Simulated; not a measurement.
# GeF2 (model cell, started as rutile), mode at q = (0, -0.5, -0.5) of 216.3i cm⁻¹, pattern of space group no. 12: energy from the parent against largest atomic shift, fitted and tested on a withheld row

System: GeF2 (model cell, started as rutile), mode at q = (0, -0.5, -0.5) of 216.3i cm⁻¹, pattern of space group no. 12, 4 Ge and 8 F in the cell. Cell as run: a = 5.239, b = 6.328, c = 6.328 Å, angles 68.2, 90.0, 90.0°, 12 atoms. From the study “GeF2 (model cell, started as rutile): a soft mode frozen in”.

Method: DFT PBE, scalar-relativistic, plane waves, PAW. Settings shared by all rows: cutoff 420 eV. Each path keeps the symmetry of its pattern, so a lower phase may lie along a pattern not tried. The volume moved by more than a tenth on the k mesh of the start, so the energy gain is rough. The starting cell was built on a prototype and not taken from a measurement, so the phase need not exist.

Results; the value marked ? is withheld:

| largest atomic shift (Å) | energy from the parent (meV/atom) |
| --- | --- |
| 0 | 0.00 |
| 0.04 | -1.29 |
| 0.08 | -4.98 |
| 0.14 | ? |
| 0.22 | -26.53 |
| 0.32 | -26.08 |
| 0.45 | 65.63 |

Q: Fit the rows given and predict the energy from the parent at largest atomic shift = 0.14 Å.

**Law.** Measured from the parent, where it is zero, the energy is expanded in even powers of the amplitude, as for a mode whose two signs are alike. In symbols, E = c2 u² + c4 u⁴ + c6 u⁶, with energy from the parent in meV/atom.

**Fit.** Least squares on 5 rows gives c2 = -801.146, c4 = 5112.47 and c6 = 2193.97.

```csv
largest atomic shift (Å),computed,fit,computed − fit
0.04,-1.29,-1.269,-0.021
0.08,-4.98,-4.917,-0.063
0.22,-26.53,-26.550,0.020
0.32,-26.08,-26.073,-0.007
0.45,65.63,65.629,0.001
```

The quadratic term is negative, so the parent is unstable along this mode; the fit's minimum lies at u = 0.273 Å, 30.4 meV/atom down.

**Prediction.** At largest atomic shift = 0.14 Å the law predicts -13.722 meV/atom. The computed value is -13.82 meV/atom, 0.098 below the prediction (0.7 % of it). The row lies between fitted rows, so this is an interpolation. The miss is 3.2 times the rms residual of the fit, 0.031.

Measured cost of this study's runs, whether or not they are used above (PBE, GeF2, cutoff 420 eV), all on 8 threads of Arm Neoverse V2, shared host:

| run | atoms | k-mesh | q-mesh | runs | wall time |
| --- | --- | --- | --- | --- | --- |
| SCF | 6 | 4×4×6 | – | 2 | 0.63 to 1.1 s each |
| cell relaxation | 6 | 4×4×6 | – | 1 | 7.4 s |
| cell relaxation | 6 | 4×4×8 | – | 2 | 1.7 to 16 s each |
| DFPT phonons and Raman tensors | 6 | 4×4×8 | – | 1 | 3.6 min |
| DFPT phonons | 6 | 4×4×8 | 2×2×4 | 1 | 1.9 min |
| SCF | 12 | 4×4×4 | – | 15 | 1.9 to 5 s each |
| cell relaxation | 12 | 4×4×4 | – | 1 | 4.9 min |

[Logs are printed without paths, hosts, clocks, repeated set-up lines and the standing remarks that a program may print on its own settings, such as how far it seeks lower states.]

[Hosts, paths, dates, database ids (printed as entryN), source tags and the programs' standing remarks are cut or masked in the printed files.]
